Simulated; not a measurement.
# Stack of 2H-WS2 under 2H-WSe2, upper layer turned by 180° in a perpendicular field, part 3 of 3

Aim: how the stack of 2H-WS2 under 2H-WSe2, upper layer turned by 180° screens a field along its normal, and what the field does to its bands. A positive field points along +c.

Plane-wave DFT, PBE-D3(BJ), built-in PAW.

So far, gap along the path (eV): step 3 (single point, field 0, start network) 0.978; step 6 (field 0.1 V/Å) 0.895; step 7 (field -0.1 V/Å) 1.06; step 8 (field 0.2 V/Å) 0.811; step 9 (field -0.2 V/Å) 1.12.

### Step 10. Single point, field 0.3 V/Å

File input.yaml:

```yaml
crystal:
  lattice:
    - [3.216871546, 0.0, 0.0]
    - [-1.608435773, 2.7858924795, 0.0]
    - [0.0, 0.0, 27.5128874433]
  atoms:
    - { symbol: S, position: [0.3333333333, 0.6666666667, 0.3271194279] }
    - { symbol: W, position: [0.0, 0.0, 0.3836532673] }
    - { symbol: S, position: [0.3333333333, 0.6666666667, 0.4401400608] }
    - { symbol: Se, position: [0.0, 0.0, 0.5485949234] }
    - { symbol: W, position: [0.3333333333, 0.6666666667, 0.6107215539] }
    - { symbol: Se, position: [0.0, 0.0, 0.6728805721] }
kpoints:
  mp_grid: { grid: [18, 18, 1] }
  band_path:
    path: [[0, 0, 0], [0.5, 0, 0], [0.33333333, 0.33333333, 0], [0, 0, 0]]
    npoints: 16
hamiltonian:
  xc: pbe
  dispersion: d3bj
scf:
  occupations: { method: fermi_dirac, width: 0.02585 }
  convergence: { dr2_threshold: 1.0e-10 }
efield:
  axis: 3
  dipole_correction: true
  ramp_position: 0.9574
  ramp_width: 0.0906
  amplitude: 0.3
output:
  write_potential: true
  write_density: true
  volumetric_format: npy
```

Run with:

```
$ dft run input.yaml --threads 4 --pin off --max-ram 8192MiB --backend cpu --events-out ev --progress --plain --runs-dir out
```

Numbers of over 12 decimals in the logs are rounded to 6 here.

The program printed:

```text
[...]
Crystal: 6 atoms, lattice volume = 246.567 Å³
Basis set: ecut = 420 eV, 4915 PW (Γ)
Bands: 44, of which v1, the nominal top of the filled ones, is band 36 counted from 1 (35 counted from 0)
Symmetry: 6 space group operations
[...]
k-points: 37 of 324 (time reversal used)
[...]
k-point 0: bands = [... 32 lower, 2.1164, 2.1164, 2.1375, 2.8863, 4.9366, 4.9366, 5.1255, 5.1255, ... 4 higher]
  k-point 1: bands = [... 32 lower, 2.0264, 2.0476, 2.1760, 2.8287, 4.8898, 5.0330, 5.0336, 5.0788, ... 4 higher]
  k-point 2: bands = [... 32 lower, 1.7890, 1.9270, 2.1426, 2.6458, 4.7743, 4.8834, 4.9570, 5.2879, ... 4 higher]
  k-point 36: bands = [... 32 lower, 0.0024, 0.5380, 2.1091, 3.0720, 3.8008, 5.0533, 5.2640, 5.9436, ... 4 higher]
[key lines of the parts left out:]
SCF converged after 15 iterations
Free energy (F): -33518.285786 eV
Fermi energy:    3.437496 eV
Dipole field:    D = 0.120988 V/Å  (p = 0.164859 e·Å, saw-weighted, corrected)
```

Elapsed: 32 s, on 4 threads of Intel Xeon at 2.50GHz (Skylake/Cascade Lake), shared host; peak memory 0.84 GiB.

The dipole is 0.165 e·Å, 0.160 e·Å from its value without field, and the gap 0.729 eV.

### Step 11. Atoms held, field -0.3 V/Å

input.yaml: that of step 10 with these lines changed.

```diff
@@ -28,3 +28,3 @@
   ramp_width: 0.0906
-  amplitude: 0.3
+  amplitude: -0.3
 output:
```

The program printed:

```text
[...]
Crystal: 6 atoms, lattice volume = 246.567 Å³
Basis set: ecut = 420 eV, 4915 PW (Γ)
Bands: 44, of which v1, the nominal top of the filled ones, is band 36 counted from 1 (35 counted from 0)
Symmetry: 6 space group operations
[...]
k-points: 37 of 324 (time reversal used)
[...]
k-point 0: bands = [... 32 lower, 1.8655, 1.8655, 2.1230, 2.9123, 5.1928, 5.1928, 5.3895, 5.3895, ... 4 higher]
  k-point 1: bands = [... 32 lower, 1.7755, 1.8482, 2.1252, 2.8460, 5.1525, 5.2773, 5.2976, 5.3540, ... 4 higher]
  k-point 2: bands = [... 32 lower, 1.5380, 1.7577, 2.1090, 2.6293, 5.0756, 5.0977, 5.2113, 5.3992, ... 4 higher]
  k-point 36: bands = [... 32 lower, 0.1766, 0.3022, 2.3629, 2.8279, 4.0594, 4.8034, 5.2233, 5.9933, ... 4 higher]
[key lines of the parts left out:]
SCF converged after 15 iterations
Free energy (F): -33518.282938 eV
Fermi energy:    3.482240 eV
Dipole field:    D = -0.113945 V/Å  (p = -0.155263 e·Å, saw-weighted, corrected)
```

It took 33 s on 4 threads; peak memory 0.85 GiB; 2.1 min of CPU time.

The dipole is -0.155 e·Å, -0.160 e·Å from its value without field, and the gap 1.147 eV.

### Step 12. Single point, field 0.4 V/Å

input.yaml: that of step 11 with these lines changed.

```diff
@@ -26,5 +26,5 @@
   dipole_correction: true
-  ramp_position: 0.9574
-  ramp_width: 0.0906
-  amplitude: -0.3
+  ramp_position: 0.9237
+  ramp_width: 0.1581
+  amplitude: 0.4
 output:
```

The program printed:

```text
[...]
Crystal: 6 atoms, lattice volume = 246.567 Å³
Basis set: ecut = 420 eV, 4915 PW (Γ)
Bands: 44, of which v1, the nominal top of the filled ones, is band 36 counted from 1 (35 counted from 0)
Symmetry: 6 space group operations
[...]
k-points: 37 of 324 (time reversal used)
[...]
k-point 0: bands = [... 32 lower, 2.1300, 2.1541, 2.1541, 2.8924, 4.8914, 4.8914, 5.0807, 5.0807, ... 4 higher]
  k-point 1: bands = [... 32 lower, 2.0516, 2.0641, 2.1987, 2.8366, 4.8426, 4.9874, 4.9891, 5.0343, ... 4 higher]
  k-point 2: bands = [... 32 lower, 1.8268, 1.9248, 2.1604, 2.6616, 4.7202, 4.8454, 4.9121, 5.2430, ... 4 higher]
  k-point 36: bands = [... 32 lower, -0.0141, 0.5753, 2.0647, 3.1089, 3.7562, 5.0908, 5.2501, 5.9497, ... 4 higher]
[key lines of the parts left out:]
SCF converged after 15 iterations
Free energy (F): -33518.304946 eV
Fermi energy:    3.433642 eV
Dipole field:    D = 0.160244 V/Å  (p = 0.218351 e·Å, saw-weighted, corrected)
```

The job ended after 36 s (4 threads; peak memory 0.84 GiB; 2.3 min of CPU time).

The dipole is 0.218 e·Å, 0.214 e·Å from its value without field, and the gap 0.647 eV.

### Step 13. Atoms held, field -0.4 V/Å

input.yaml: that of step 12 with these lines changed.

```diff
@@ -28,3 +28,3 @@
   ramp_width: 0.1581
-  amplitude: 0.4
+  amplitude: -0.4
 output:
```

The program printed:

```text
[...]
Crystal: 6 atoms, lattice volume = 246.567 Å³
Basis set: ecut = 420 eV, 4915 PW (Γ)
Bands: 44, of which v1, the nominal top of the filled ones, is band 36 counted from 1 (35 counted from 0)
Symmetry: 6 space group operations
[...]
k-points: 37 of 324 (time reversal used)
[...]
k-point 0: bands = [... 32 lower, 1.8207, 1.8207, 2.1115, 2.9275, 5.2331, 5.2331, 5.4325, 5.4325, ... 4 higher]
  k-point 1: bands = [... 32 lower, 1.7308, 1.8033, 2.1152, 2.8606, 5.1932, 5.3145, 5.3413, 5.4000, ... 4 higher]
  k-point 2: bands = [... 32 lower, 1.4932, 1.7142, 2.1004, 2.6427, 5.1106, 5.1385, 5.2509, 5.3501, ... 4 higher]
  k-point 36: bands = [... 32 lower, 0.2127, 0.2629, 2.4023, 2.7854, 4.1010, 4.7587, 5.1984, 6.0146, ... 4 higher]
[key lines of the parts left out:]
SCF converged after 15 iterations
Free energy (F): -33518.301131 eV
Fermi energy:    3.508311 eV
Dipole field:    D = -0.153104 V/Å  (p = -0.208621 e·Å, saw-weighted, corrected)
```

Elapsed: 38 s, on 4 threads; peak memory 0.83 GiB.

The dipole is -0.209 e·Å, -0.213 e·Å from its value without field, and the gap 1.173 eV.

### Step 14. Response, atoms held

This step: plane-wave DFT, PBE-D3(BJ), built-in PAW; response to a field along the normal, atoms held.

The dipoles give the slope, and the difference of two potentials shows where the field is screened.

Numbers from this step:

```
equivalent conductor thickness p/(ε₀AE) : 10.77 Å
distance between the outer atoms        : 9.513 Å
```

Dipole of the cell against applied field:

```csv
applied field (V/Å),dipole of the cell (e·Å)
-0.400,-0.209
-0.300,-0.155
-0.200,-0.102
-0.100,-0.0486
-0.050,-0.0219
0.000,0.00472
0.050,0.0314
0.100,0.0581
0.200,0.111
0.300,0.165
0.400,0.218
```

Local field over the applied field, running mean. From the potentials at -0.05 and 0.05 V/Å; running mean over 2.8 Å. Table of local field over applied field by z:

z (Å), local field over applied field and a bar:
```
      4.5      0.999 ##############################
      5.0      0.996 ##############################
      5.5      0.988 ##############################
      6.0      0.965 #############################
      6.5      0.910 ###########################
      7.0      0.804 ########################
      7.5      0.659 ###################
      8.0      0.498 ##############
      8.5      0.336 #########
      9.0      0.200 #####
      9.5      0.107 ##
     10.0      0.061 #
     10.5      0.043 
     11.0      0.052 #
     11.5      0.081 #
     12.0      0.132 ###
     12.5      0.195 #####
     13.0      0.240 ######
     13.5      0.254 #######
     14.0      0.241 ######
     14.5      0.197 #####
     15.0      0.132 ###
     15.5      0.076 #
     16.0      0.048 
     16.5      0.035 
     17.0      0.034 
     17.5      0.048 
     18.0      0.080 #
     18.5      0.156 ####
     19.0      0.284 ########
     19.5      0.443 #############
     20.0      0.607 ##################
     20.5      0.760 #######################
     21.0      0.881 ##########################
     21.5      0.951 #############################
     22.0      0.981 #############################
     22.5      0.993 ##############################
     23.0      0.998 ##############################
```

The induced electron density oscillates, so the rows of the table below give means over windows of 3.15 Å about each position, cut where the curve ends. Its maxima inside the range that stand out by 2 % of the span (Å: e/Å³ per V/Å): 8.0: 0.00362, 9.2: 0.00111, 11.2: 3.9e-4, 14.2: 0.00209, 17.5: 6.8e-4. Its minima: 8.9: 9.0e-4, 9.9: -5.3e-4, 12.9: -0.00206, 16.0: -5.2e-4, 19.6: -0.00359.

Electrons, planar mean, per unit field. Table of induced electron density by z; means over each step:

```csv
z (Å),induced electron density (e/Å³ per V/Å)
5.59,2.1e-4
8.74,0.00142
11.89,-6.2e-4
15.04,6.3e-4
18.19,-8.9e-4
21.34,-7.6e-4
```

The smaller of the gaps on the path and on the k-mesh, counted as 0 under 0.03 eV. Table of gap by applied field:

```csv
applied field (V/Å),gap (eV)
-0.400,1.17
-0.300,1.15
-0.200,1.12
-0.100,1.06
-0.050,1.02
0.000,0.978
0.050,0.936
0.100,0.895
0.200,0.811
0.300,0.729
0.400,0.647
```

By hand: between -0.05 and 0.05 V/Å the dipole changes by 0.05334 e·Å, a slope of 0.5334 e·Å²/V. A perfect conductor of thickness t has p = ε₀AEt, so t = 180.95 × 0.5334 / 8.962 = 10.77 Å (e/ε₀ = 180.95 V·Å, A in Å²).

The induced dipole is that of a conductor 10.77 Å thick.

### Step 15. Summary of results

```
gap without field                          : 0.978 eV
ionisation energy, upper face              : 4.99 eV
electron affinity, upper face              : 4.01 eV
step between the vacuum levels             : -0.0953 eV
equivalent conductor thickness, atoms held : 10.8 Å
```

**Reading.** The induced dipole equals that of a perfect conductor 10.77 Å thick, while the outer atoms lie 9.51 Å apart; an out-of-plane ε follows only once a thickness t is chosen, by 1 − 1/ε = 10.77 Å / t. The two faces differ: the vacuum level above lies 0.10 eV lower than the one below. The gap goes from 0.98 eV to 1.17 eV at -0.4 V/Å. With the field reversed the gap is 0.65 eV at 0.4 V/Å. Semilocal functionals give gaps that are too small, and excitons are not included. Spin-orbit coupling is left out, which matters for the bands of elements this heavy.

[Logs are printed without paths, hosts, clocks, repeated set-up lines and the standing remarks that a program may print on its own settings, such as how far it seeks lower states.]

[Hosts, paths, dates, database ids (printed as entryN), source tags and the programs' standing remarks are cut or masked in the printed files.]

[Maps of the electrostatic potential energy from the program leave out the sawtooth potential of an applied field or a dipole correction, so their vacuum need not be flat; planar profiles and work functions include it.]
